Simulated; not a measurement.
# Deformation potentials of SnO2 (I4/m) by GW, part 2 of 5

Wanted: gap changes of SnO2 (I4/m) under several strains (per length; ions relaxed at each).

A semilocal functional, HSE06 and G0W0, plane waves, PAW. Known limits of the many-body steps: not at the basis limit; no spin-orbit coupling.

So far. Step 4 (Unstrained: LDA): The gap is indirect, with the least direct gap 0.25 eV higher. The pressure of -5 GPa says that this functional would shrink the cell; it is kept.

### 5. Unstrained: G0W0

Now the one-shot GW correction: screening in the RPA, then the self-energy of the levels asked for. This step takes PAW set soft_1 files.

This step: G0W0 on LDA, plane waves, PAW; PAW set soft_1.

input.yaml reads:

```yaml
crystal:
  lattice:
    - [-5.37331, 5.37331, 1.616233]
    - [5.37331, -5.37331, 1.616233]
    - [5.37331, 5.37331, -1.616233]
  atoms:
    - { symbol: Sn, position: [0.3482276756, 0.1638634948, 0.5120911704] }
    - { symbol: Sn, position: [0.8361365052, 0.3482276756, 0.1843641808] }
    - { symbol: Sn, position: [0.1638634948, 0.6517723244, 0.8156358192] }
    - { symbol: Sn, position: [0.6517723244, 0.8361365052, 0.4879088296] }
    - { symbol: O, position: [0.1600576845, 0.4602794889, 0.6203371734] }
    - { symbol: O, position: [0.5397205111, 0.1600576845, 0.6997781956] }
    - { symbol: O, position: [0.4602794889, 0.8399423155, 0.3002218044] }
    - { symbol: O, position: [0.8399423155, 0.5397205111, 0.3796628266] }
    - { symbol: O, position: [0.8417413048, 0.7852120737, 0.6269533785] }
    - { symbol: O, position: [0.2147879263, 0.8417413048, 0.0565292311] }
    - { symbol: O, position: [0.1582586952, 0.2147879263, 0.3730466215] }
    - { symbol: O, position: [0.7852120737, 0.1582586952, 0.9434707689] }
kpoints:
  mp_grid: { grid: [4, 4, 4] }
hamiltonian:
  xc: lda
  pseudopotentials: { kind: paw, paw: { folder: soft_1 }, xc_functional: pbe }
scf:
  occupations: { method: fixed }
gw:
  n_empty_bands: 702
  ecut_chi: 140
  qp_bands: [v4, c4]
  qp_kpoints: band_edges
  screening: { model: contour_deformation }
```

Started as:

```sh
dft run input.yaml --threads 2 --pin off --max-ram 92160MiB --backend cuda --events-out ev --progress --plain --runs-dir out --devices 1 --max-vram 13GiB
```

Numbers of over 12 decimals in the logs are rounded to 6 here.

The program printed:

```text
GPUs: using 1 of 1 available (devices: 1).
[...]
GPU FFT provider: cuFFT
GPU libraries: cuBLAS 13.8.2, cuFFT 12.4.0, cuSOLVER 12.3.4
Crystal: 12 atoms, lattice volume = 186.658 Å³
Basis set: ecut = 420 eV, 3645 PW (Γ)
Bands: 64, of which v1, the nominal top of the filled ones, is band 52 counted from 1 (51 counted from 0)
Symmetry: 8 space group operations
[...]
k-points: 14 of 64
[...]
GPU buffer pool allocated for 157464 grid points (all kernels)
[...]
SCF iter   1: F=—  HF=-27961.029248 eV  |F-HF|=—  |Δ(HF+E_count)|=         —  Δρ=5.68e-2  dr2=4.81e0  ethr=3.10e-3  ⟨swp⟩=4.1  Hψ=3142  notcnv=0  defer=131
[...]
SCF iter  10: F=-27959.599913 eV  HF=-27959.599912 eV  |F-HF|=8.74e-8  |Δ(HF+E_count)|=   2.13e-6  Δρ=2.95e-6  dr2=2.82e-8  ethr=9.62e-11  ⟨swp⟩=13.8  Hψ=4509  notcnv=0
SCF 1 converged in 10 iterations: F = -27959.599913 eV  dr2 = 2.82e-8
[...]
0    49      4.2889   -26.4437     4.1571   -21.6926  0.7412     3.6882     3.6949  root
     0    50      4.5729   -26.4345     4.8232   -20.9109  0.7370     3.8630     3.8725  root
     0    51      4.5918   -25.9466     4.9068   -20.2930  0.7290     3.8314     3.8449  root
     0    52      4.5918   -25.9466     4.9068   -20.2930  0.7290     3.8314     3.8449  root
     0    53      6.4868   -13.9564    -2.8695   -17.7406  0.8093     7.4073     7.4014  root
     0    54      9.4668   -13.7392    -4.0417   -19.0938  0.7890    10.8079    10.7797  root
     0    55      9.4668   -13.7392    -4.0417   -19.0938  0.7890    10.8079    10.7797  root
     0    56      9.8554   -14.5223    -4.1556   -20.0448  0.7747    11.2561    11.2223  root
[...]
13    53      8.4643   -14.7411    -3.5142   -19.4522  0.7903     9.6829     9.6611  root
    13    54      8.4643   -14.7411    -3.5142   -19.4522  0.7903     9.6829     9.6611  root
    13    55      8.7270   -15.6340    -3.4949   -20.3832  0.7813    10.0067     9.9812  root
    13    56     10.2002   -12.6956    -4.3522   -18.4142  0.7906    11.6004    11.5667  root
[key lines of the parts left out:]
SCF converged after 10 iterations
Free energy (F): -27959.599913 eV
Fermi energy:    4.849822 eV
```

It took 2.5 min on 1 × NVIDIA H100 80GB HBM3 (shared by 6 runs) with 2 threads of AMD EPYC 7R13 (Zen 3), shared host; peak memory 3.1 GiB; 4.2 min of CPU time.

This step gave:

- bands summed: 754
- RPA ε∞ on this mesh (eigenvalues): 3.533, 3.533, 4.282
- plane waves in the screening matrix: 691
- q-points in the mesh: 64
- G0W0 gap on the mesh: 3.294 eV
- k of the valence top: -0.5, -0.5, -0.5
- k of the conduction bottom: 0, 0, 0
- starting gap on the mesh: 1.637 eV
- Z at the valence top: 0.7324
- Z at the conduction bottom: 0.8093
- least direct G0W0 gap on the computed points: 3.529 eV

The gap on the mesh goes from 1.64 eV to 3.29 eV, a correction of +1.66 eV. Between the two edge states, bare exchange in place of the xc potential would open the gap by 9.49 eV, and correlation takes back 7.83 eV.

### 6. Unstrained: HSE06

HSE06 mixes in a quarter of exact exchange at short range. Exchange couples all pairs of k points, which makes a full band path dear, so levels are read on the mesh and at chosen points.

This step: DFT, HSE06, plane waves, PAW; PAW set soft_1.

input.yaml: that of step 5 with these lines changed.

```diff
@@ -20,12 +20,21 @@
   mp_grid: { grid: [4, 4, 4] }
+  band_path:
+    path:
+      - [0.0, 0.0, 0.0]
+      - [-0.5, 0.5, 0.0]
+      - [-0.5, 0.5, 0.5]
+      - [-0.27261852, -0.27261852, 0.27261852]
+      - [-0.72738148, 0.27261852, 0.72738148]
+      - [-0.75, 0.25, 0.25]
+      - [-0.5, 0.0, 0.5]
+      - [-0.522738148, 0.477261852, 0.522738148]
+      - [-0.05, 0.05, 0.0]
+    npoints: 1
 hamiltonian:
-  xc: lda
-  pseudopotentials: { kind: paw, paw: { folder: soft_1 }, xc_functional: pbe }
+  xc: hse06
+  pseudopotentials: { kind: paw, paw: { folder: soft_1 } }
 scf:
   occupations: { method: fixed }
-gw:
-  n_empty_bands: 702
-  ecut_chi: 140
-  qp_bands: [v4, c4]
-  qp_kpoints: band_edges
-  screening: { model: contour_deformation }
+  n_extra_bands: 8
+output:
+  eigenvalues: true
```

The program printed:

```text
[...]
GPUs: using 1 of 1 available (devices: 1).
[...]
davidson cushion auto → on  (no smearing: the cushion is to keep the highest requested band from converging to the state above it; pin scf.eigensolver.cushion to override)
[...]
GPU FFT provider: cuFFT
GPU libraries: cuBLAS 13.8.2, cuFFT 12.4.0, cuSOLVER 12.3.4
Crystal: 12 atoms, lattice volume = 186.658 Å³
Basis set: ecut = 420 eV, 3645 PW (Γ), FFT grids on a1+a2, a2, a3
[...]
Fermi energy:    3.930835 eV
[...]
--- Band table (eV; the first three rows and the last of 14) ---
  k-point 0: bands = [... 48 lower, 3.5872, 3.6733, 3.6937, 3.6937, 7.3093, 10.5745, 10.5745, 11.0131, ... 4 higher]
  k-point 1: bands = [... 48 lower, 3.4974, 3.5720, 3.6965, 3.8339, 7.7370, 9.9638, 10.6856, 11.2913, ... 4 higher]
  k-point 2: bands = [... 48 lower, 3.5088, 3.5357, 3.7004, 3.8867, 8.3860, 9.2723, 10.8038, 11.4121, ... 4 higher]
  k-point 13: bands = [... 48 lower, 3.5353, 3.5353, 3.7680, 3.9308, 9.4376, 9.4376, 9.7005, 11.3924, ... 4 higher]
[key lines of the parts left out:]
Free energy (F): -28650.257388 eV
```

The job ended after 65 s (1 × NVIDIA H100 80GB HBM3 (shared by 6 runs) with 2 threads; peak memory 2 GiB; 1.8 min of CPU time).

Numbers from this step:

```yaml
gap: 3.378 eV
valence_top_at: k = (-0.523, 0.477, 0.523)
conduction_bottom_at: Γ
least_direct_gap: 3.608 eV
```

The gap stands +1.74 eV against LDA.

### 7. Hydrostatic -1.5 %: relaxing the ions

This step: DFT, LDA, plane waves, PAW; PAW set soft_1.

The cell differs from the one that the last finished run ended in (a 7.769 → 7.652 Å, b 7.769 → 7.652 Å, c 7.769 → 7.652 Å).

input.yaml reads:

```yaml
crystal:
  lattice:
    - [-5.29271035, 5.29271035, 1.591989505]
    - [5.29271035, -5.29271035, 1.591989505]
    - [5.29271035, 5.29271035, -1.591989505]
  atoms:
    - { symbol: Sn, position: [0.3482276756, 0.1638634948, 0.5120911704] }
    - { symbol: Sn, position: [0.8361365052, 0.3482276756, 0.1843641808] }
    - { symbol: Sn, position: [0.1638634948, 0.6517723244, 0.8156358192] }
    - { symbol: Sn, position: [0.6517723244, 0.8361365052, 0.4879088296] }
    - { symbol: O, position: [0.1600576845, 0.4602794889, 0.6203371734] }
    - { symbol: O, position: [0.5397205111, 0.1600576845, 0.6997781956] }
    - { symbol: O, position: [0.4602794889, 0.8399423155, 0.3002218044] }
    - { symbol: O, position: [0.8399423155, 0.5397205111, 0.3796628266] }
    - { symbol: O, position: [0.8417413048, 0.7852120737, 0.6269533785] }
    - { symbol: O, position: [0.2147879263, 0.8417413048, 0.0565292311] }
    - { symbol: O, position: [0.1582586952, 0.2147879263, 0.3730466215] }
    - { symbol: O, position: [0.7852120737, 0.1582586952, 0.9434707689] }
kpoints:
  mp_grid: { grid: [6, 6, 6] }
hamiltonian:
  xc: lda
  pseudopotentials: { kind: paw, paw: { folder: soft_1 }, xc_functional: pbe }
scf:
  occupations: { method: fermi_dirac, width: 0.02 }
relax:
  f_tol: 0.01
```

The program printed:

```text
[...]
GPUs: using 1 of 1 available (devices: 1).
[...]
GPU FFT provider: cuFFT
GPU libraries: cuBLAS 13.8.2, cuFFT 12.4.0, cuSOLVER 12.3.4
Crystal: 12 atoms, lattice volume = 178.384 Å³
Basis set: ecut = 420 eV, 3477 PW (Γ), FFT grids on a1+a2, a2, a3
Bands: 64, of which v1, the nominal top of the filled ones, is band 52 counted from 1 (51 counted from 0)
Symmetry: 8 space group operations
[...]
- { symbol: Sn, position: [0.650969, 0.834504, 0.485473] }
    - { symbol: O, position: [0.159803, 0.459084, 0.618888] }
    - { symbol: O, position: [0.540916, 0.159803, 0.700719] }
    - { symbol: O, position: [0.459084, 0.840197, 0.299281] }
    - { symbol: O, position: [0.840197, 0.540916, 0.381112] }
    - { symbol: O, position: [0.843673, 0.789994, 0.633667] }
    - { symbol: O, position: [0.210006, 0.843673, 0.053679] }
    - { symbol: O, position: [0.156327, 0.210006, 0.366333] }
    - { symbol: O, position: [0.789994, 0.156327, 0.946321] }
[key lines of the parts left out:]
SCF converged after 5 iterations
Free energy (F): -27959.772646 eV
Fermi energy:    6.356146 eV
```

Wall time 18 s (1 × NVIDIA H100 80GB HBM3 (shared by 6 runs) with 2 threads); peak memory 0.96 GiB.

Relaxation path:

| step | energy less that of the first step (eV) | largest force component (eV/Å) |
| --- | --- | --- |
| 1 | 0.0000 | 0.4677 |
| 2 | -0.0474 | 0.2272 |
| 3 | -0.0539 | 0.0305 |
| 4 | -0.0544 | 0.0170 |
| 5 | -0.0545 | 0.0056 |

Forces are held to the 8 operations that the run works with; a distortion that breaks them can't arise in this run.

The atoms that moved most (Å):

| atom | dx | dy | dz | length |
| --- | --- | --- | --- | --- |
| O10 | 0.020 | -0.051 | 0.000 | 0.055 |
| O11 | -0.051 | -0.020 | 0.000 | 0.055 |
| O9 | 0.051 | 0.020 | 0.000 | 0.055 |
| O12 | -0.020 | 0.051 | 0.000 | 0.055 |
| Sn2 | 0.009 | -0.017 | 0.000 | 0.019 |
| Sn3 | -0.009 | 0.017 | 0.000 | 0.019 |
| Sn1 | 0.017 | 0.009 | 0.000 | 0.019 |
| Sn4 | -0.017 | -0.009 | 0.000 | 0.019 |

### 8. Hydrostatic -1.5 %: LDA

input.yaml reads:

```yaml
crystal:
  lattice:
    - [-5.29271035, 5.29271035, 1.591989505]
    - [5.29271035, -5.29271035, 1.591989505]
    - [5.29271035, 5.29271035, -1.591989505]
  atoms:
    - { symbol: Sn, position: [0.3490310027, 0.1654964339, 0.5145274367] }
    - { symbol: Sn, position: [0.8345035661, 0.3490310027, 0.1835345688] }
    - { symbol: Sn, position: [0.1654964339, 0.6509689973, 0.8164654312] }
    - { symbol: Sn, position: [0.6509689973, 0.8345035661, 0.4854725633] }
    - { symbol: O, position: [0.1598032229, 0.4590844636, 0.6188876865] }
    - { symbol: O, position: [0.5409155364, 0.1598032229, 0.7007187593] }
    - { symbol: O, position: [0.4590844636, 0.8401967771, 0.2992812407] }
    - { symbol: O, position: [0.8401967771, 0.5409155364, 0.3811123135] }
    - { symbol: O, position: [0.8436732874, 0.7899938795, 0.6336671668] }
    - { symbol: O, position: [0.2100061205, 0.8436732874, 0.0536794079] }
    - { symbol: O, position: [0.1563267126, 0.2100061205, 0.3663328332] }
    - { symbol: O, position: [0.7899938795, 0.1563267126, 0.9463205921] }
kpoints:
  mp_grid: { grid: [8, 8, 8] }
  band_path:
    path:
      - [0.0, 0.0, 0.0]
      - [-0.5, 0.5, 0.0]
      - [-0.5, 0.5, 0.5]
      - [-0.27261852, -0.27261852, 0.27261852]
      - [-0.72738148, 0.27261852, 0.72738148]
      - [-0.75, 0.25, 0.25]
      - [-0.5, 0.0, 0.5]
      - [-0.522738148, 0.477261852, 0.522738148]
      - [-0.05, 0.05, 0.0]
    npoints: 1
hamiltonian:
  xc: lda
  pseudopotentials: { kind: paw, paw: { folder: soft_1 }, xc_functional: pbe }
scf:
  occupations: { method: fermi_dirac, width: 0.02 }
  n_extra_bands: 8
output:
  eigenvalues: true
  forces: true
  stress: true
```

The program printed:

```text
[...]
GPUs: using 1 of 1 available (devices: 1).
[...]
GPU FFT provider: cuFFT
GPU libraries: cuBLAS 13.8.2, cuFFT 12.4.0, cuSOLVER 12.3.4
Crystal: 12 atoms, lattice volume = 178.384 Å³
Basis set: ecut = 420 eV, 3477 PW (Γ), FFT grids on a1+a2, a2, a3
Bands: 60, of which v1, the nominal top of the filled ones, is band 52 counted from 1 (51 counted from 0)
[...]
k-point 0: bands = [... 48 lower, 4.8247, 5.0972, 5.0972, 5.1165, 7.3373, 10.3315, 10.3315, 10.7458, ... 4 higher]
  k-point 1: bands = [... 48 lower, 4.8213, 5.0121, 5.0962, 5.1874, 7.4581, 10.1540, 10.3632, 10.8461, ... 4 higher]
  k-point 2: bands = [... 48 lower, 4.8112, 4.9147, 5.0961, 5.2446, 7.7687, 9.8069, 10.4405, 10.9756, ... 4 higher]
  k-point 77: bands = [... 48 lower, 4.7775, 4.7775, 5.1217, 5.3205, 9.3608, 9.3608, 9.5764, 11.0839, ... 4 higher]
[key lines of the parts left out:]
SCF converged after 10 iterations
Free energy (F): -27959.773645 eV
Fermi energy:    6.365313 eV
P = ⅓ Tr σ = -0.6233 GPa (-6.233 kbar)
```

Wall time 21 s (1 × NVIDIA H100 80GB HBM3 (shared by 6 runs) with 2 threads); peak memory 0.94 GiB; 28 s of CPU time.

Numbers from this step:

| Property | Result |
| --- | --- |
| pressure | -0.6233 GPa |
| gap | 2.017 eV |
| valence top at | k = (-0.523, 0.477, 0.523) |
| conduction bottom at | Γ |
| least direct gap | 2.215 eV |

The gap is indirect, with the least direct gap 0.20 eV higher.

### 9. Hydrostatic -1.5 %: G0W0

This step: G0W0 on LDA, plane waves, PAW; PAW set soft_1.

input.yaml, the sections that differ from step 8:

```yaml
kpoints:
  mp_grid: { grid: [4, 4, 4] }
scf:
  occupations: { method: fixed }
gw:
  n_empty_bands: 702
  ecut_chi: 140
  qp_bands: [v4, c4]
  qp_kpoints: band_edges
  screening: { model: contour_deformation }
# crystal, hamiltonian: as in step 8
# output: removed
```

The program printed:

```text
GPUs: using 1 of 1 available (devices: 1).
[...]
GPU FFT provider: cuFFT
GPU libraries: cuBLAS 13.8.2, cuFFT 12.4.0, cuSOLVER 12.3.4
Crystal: 12 atoms, lattice volume = 178.384 Å³
Basis set: ecut = 420 eV, 3477 PW (Γ)
Bands: 64, of which v1, the nominal top of the filled ones, is band 52 counted from 1 (51 counted from 0)
Symmetry: 8 space group operations
[...]
k-points: 14 of 64
[...]
0    56     10.7472   -14.4811    -4.2108   -20.1266  0.7866    12.2156    12.1818  root
[...]
13    53      9.3623   -14.7139    -3.6179   -19.5944  0.7986    10.6444    10.6249  root
    13    54      9.3623   -14.7139    -3.6179   -19.5944  0.7986    10.6444    10.6249  root
    13    55      9.5778   -15.6189    -3.5889   -20.5340  0.7905    10.9235    10.9040  root
    13    56     11.0851   -12.5937    -4.4041   -18.4229  0.8005    12.5399    12.5102  root
[key lines of the parts left out:]
SCF converged after 10 iterations
Free energy (F): -27959.755018 eV
Fermi energy:    5.322289 eV
```

Elapsed: 98 s, on 1 × NVIDIA H100 80GB HBM3 (shared by 6 runs) with 2 threads; peak memory 2.9 GiB; 2.8 min of CPU time.

Numbers from this step:

- bands summed: 754
- RPA ε∞ on this mesh (eigenvalues): 3.426, 3.426, 4.139
- plane waves in the screening matrix: 667
- G0W0 gap on the mesh: 3.803 eV
- k of the valence top: -0.5, -0.5, -0.5
- k of the conduction bottom: 0, 0, 0
- starting gap on the mesh: 2.016 eV
- least direct G0W0 gap on the computed points: 3.954 eV

The gap on the mesh goes from 2.02 eV to 3.80 eV, a correction of +1.79 eV. Between the two edge states, bare exchange in place of the xc potential would open the gap by 9.74 eV, and correlation takes back 7.95 eV.

### 10. Hydrostatic -1.5 %: HSE06

This step: DFT, HSE06, plane waves, PAW; PAW set soft_1.

input.yaml: that of step 9 with these lines changed.

```diff
@@ -20,12 +20,25 @@
   mp_grid: { grid: [4, 4, 4] }
+  band_path:
+    path:
+      - [0.0, 0.0, 0.0]
+      - [-0.5, 0.5, 0.0]
+      - [-0.5, 0.5, 0.5]
+      - [-0.27261852, -0.27261852, 0.27261852]
+      - [-0.72738148, 0.27261852, 0.72738148]
+      - [-0.75, 0.25, 0.25]
+      - [-0.5, 0.0, 0.5]
+      - [-0.522738148, 0.477261852, 0.522738148]
+      - [-0.05, 0.05, 0.0]
+    npoints: 1
 hamiltonian:
-  xc: lda
-  pseudopotentials: { kind: paw, paw: { folder: soft_1 }, xc_functional: pbe }
+  xc: hse06
+  pseudopotentials: { kind: paw, paw: { folder: soft_1 } }
 scf:
   occupations: { method: fixed }
-gw:
-  n_empty_bands: 702
-  ecut_chi: 140
-  qp_bands: [v4, c4]
-  qp_kpoints: band_edges
-  screening: { model: contour_deformation }
+  n_extra_bands: 8
+output:
+  eigenvalues: true
+  write_density: true
+  write_potential: true
+  elf: true
+  volumetric_format: npy
```

The program printed:

```text
[...]
GPUs: using 1 of 1 available (devices: 1).
[...]
GPU FFT provider: cuFFT
GPU libraries: cuBLAS 13.8.2, cuFFT 12.4.0, cuSOLVER 12.3.4
Crystal: 12 atoms, lattice volume = 178.384 Å³
Basis set: ecut = 420 eV, 3477 PW (Γ), FFT grids on a1+a2, a2, a3
Bands: 60, of which v1, the nominal top of the filled ones, is band 52 counted from 1 (51 counted from 0)
Symmetry: 8 space group operations
[...]
k-points: 14 of 64
[...]
Fermi energy:    4.394134 eV
[...]
--- Band table (eV; the first three rows and the last of 14) ---
  k-point 0: bands = [... 48 lower, 4.1006, 4.1902, 4.1902, 4.2052, 8.1972, 11.4636, 11.4636, 11.9273, ... 4 higher]
  k-point 1: bands = [... 48 lower, 4.0170, 4.0860, 4.1907, 4.3234, 8.6259, 10.8633, 11.5929, 12.1950, ... 4 higher]
  k-point 2: bands = [... 48 lower, 4.0274, 4.0501, 4.1932, 4.3615, 9.2834, 10.1652, 11.7281, 12.3223, ... 4 higher]
  k-point 13: bands = [... 48 lower, 4.0499, 4.0499, 4.2442, 4.3941, 10.3673, 10.3673, 10.5827, 12.2989, ... 4 higher]
[key lines of the parts left out:]
Free energy (F): -28650.343539 eV
```

The job ended after 70 s (1 × NVIDIA H100 80GB HBM3 (shared by 6 runs) with 2 threads; peak memory 2 GiB).

Numbers from this step:

| Quantity | Value |
| --- | --- |
| gap | 3.802 eV |
| valence top at | k = (-0.523, 0.477, 0.523) |
| conduction bottom at | Γ |
| least direct gap | 3.986 eV |

The gap stands +1.79 eV against LDA.

(Continued in part 3 of 5.)

[Paths, hosts, dates, memory and timing lines, banners, echoed tables and standing remarks are left out of the program output.]

[Logs are printed without paths, hosts, clocks, repeated set-up lines and the standing remarks that a program may print on its own settings, such as how far it seeks lower states.]

[Runs of the session that timed out or met a known fault of the program may be left out.]

[Cells called generated may have been cut or substituted from an entry of the Crystallography Open Database or the Materials Project.]

[Hosts, paths, dates, database ids (printed as entryN), source tags and the programs' standing remarks are cut or masked in the printed files.]
